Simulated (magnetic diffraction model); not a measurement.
# Which magnetic order? Ba₃Mn₂MoS₉

Space group R3m (no. 160), a = 6.9480 Å, c = 26.0590 Å.

| site | atom | x | y | z |
| --- | --- | --- | --- | --- |
| 3a | Ba | 0 | 0 | 0.2162 |
| 3a | Ba | 2/3 | 1/3 | 0.1173 |
| 3a | Ba | 0 | 0 | 0.0019 |
| 3a | Mo | 1/3 | 2/3 | 0.2842 |
| 3a | Mn | 1/3 | 2/3 | 0.1641 |
| 3a | Mn | 1/3 | 2/3 | 0.0497 |
| 9b | S | 0.6614 | 0.8307 | 0.3312 |
| 9b | S | 0.4807 | 0.9613 | 0.2234 |
| 9b | S | 0.1900 | 0.3801 | 0.1107 |

This is a made-up structure (elements placed in a structure type, unrelaxed), so the numbers test the method and describe no known phase.

Only Mn is taken to order (form factors of Mn3+); orders and moment sizes are assumed, and not adapted to the symmetry. Radiation: neutrons of λ = 1.8 Å, 5° to 40°; isotropic B of 0.19 Å² (Ba), 0.22 Å² (Mo), 0.25 Å² (Mn) and 0.25 Å² (S). The intensities are simulated: I ∝ L Σ (|F_N|² + |F_M⊥|²) for unpolarised neutrons, with F_M = 2.695 fm/μB × Σ f(s) S exp(2πi Q·r) exp(−B s²) at Q = H ± k (one set where k and −k are equivalent), only the part normal to Q counting and L = 1/(sin²θ cos θ). For collinear order S is the moment m, which repeats by lattice and centring translations R with the sign exp(−2πi k·R). Form factors are spin-only for 3d ions and dipole or tabulated for f ions, scattering lengths are Sears's of 1992, and absorption is left out. A label names one of the reflections at its angle. The strongest nuclear line in the range is 100, and lines under 0.2 are left out.

Above the ordering temperature:

```tsv
2θ (°)	index	I
11.89	(0 0 3)	47.7
17.66	(1 0 1)	36.4
18.97	(0 1 2)	73.8
23.50	(1 0 4)	1.9
23.92	(0 0 6)	13.3
26.41	(0 1 5)	77.9
30.03	(1 1 0)	11.0
32.40	(1 1 3)	33.2
33.03	(1 0 7)	19.0
35.05	(0 2 1)	77.0
35.76	(2 0 2)	51.2
36.22	(0 0 9)	93.2
36.62	(0 1 8)	3.8
38.48	(0 2 4)	100.0
38.75	(1 1 6)	26.4
```

Below it (cell unchanged):

```csv
2θ (°),I
5.94,509.7
11.89,47.7
17.32,108.3
17.66,36.4
18.97,73.8
19.89,39.2
22.18,8.3
23.50,1.9
23.92,13.3
26.41,77.9
27.98,8.9
30.02,16.1
30.03,11.0
30.64,42.9
31.30,21.5
32.40,33.2
33.03,19.0
34.87,19.1
35.05,77.0
35.76,51.2
36.22,93.2
36.28,7.3
36.62,3.8
37.65,1.7
38.47,26.4
38.48,100.0
38.75,26.4
```

**Question.** Find the propagation vector, then choose among these models:
A. collinear moments along [101], 3.57 μB on Mn; signs + at (1/3, 2/3, 0.1641), + at (1/3, 2/3, 0.0497)
B. collinear moments along [120], 3.57 μB on Mn; signs + at (1/3, 2/3, 0.1641), + at (1/3, 2/3, 0.0497)
C. collinear moments along [100], 3.57 μB on Mn; signs + at (1/3, 2/3, 0.1641), + at (1/3, 2/3, 0.0497)

The new lines index as (0 0 3/2) at 5.94°, (0 1 1/2) at 17.32°, (1 0 5/2) at 19.89° and (0 1 7/2) at 22.18°, that is as H ± k with k = (0 0 3/2). Half indices mean that the moments reverse under translations with k·R a half-integer, and the magnetic cell has twice the primitive volume.

Magnetic intensity, observed (below minus above) and for each model:

| 2θ (°) | index | observed | A | B | C |
| --- | --- | --- | --- | --- | --- |
| 5.94 | (0 0 3/2) | 509.7 | 33.8 | 509.7 | 509.7 |
| 17.32 | (0 1 1/2) | 108.3 | 204.2 | 108.3 | 108.3 |
| 19.89 | (1 0 5/2) | 39.2 | 46.5 | 39.2 | 39.2 |
| 30.02 | (0 0 15/2) | 16.1 | 1.1 | 16.1 | 16.1 |
| 30.64 | (1 1 3/2) | 42.9 | 77.0 | 42.9 | 42.9 |
| 31.30 | (0 1 13/2) | 21.5 | 8.7 | 21.5 | 21.5 |
| 34.87 | (2 0 1/2) | 19.1 | 36.7 | 19.1 | 19.1 |
| 38.47 | (1 0 17/2) | 26.4 | 7.4 | 26.4 | 26.4 |

Models B and C match alike on every line, so these data can't choose among them (such ties are often domains of one structure).

The structure used: k = (0 0 3/2), collinear moments along [120], 3.57 μB on Mn; signs + at (1/3, 2/3, 0.1641), + at (1/3, 2/3, 0.0497).

[Logs are printed without paths, hosts, clocks, repeated set-up lines and the standing remarks that a program may print on its own settings, such as how far it seeks lower states.]
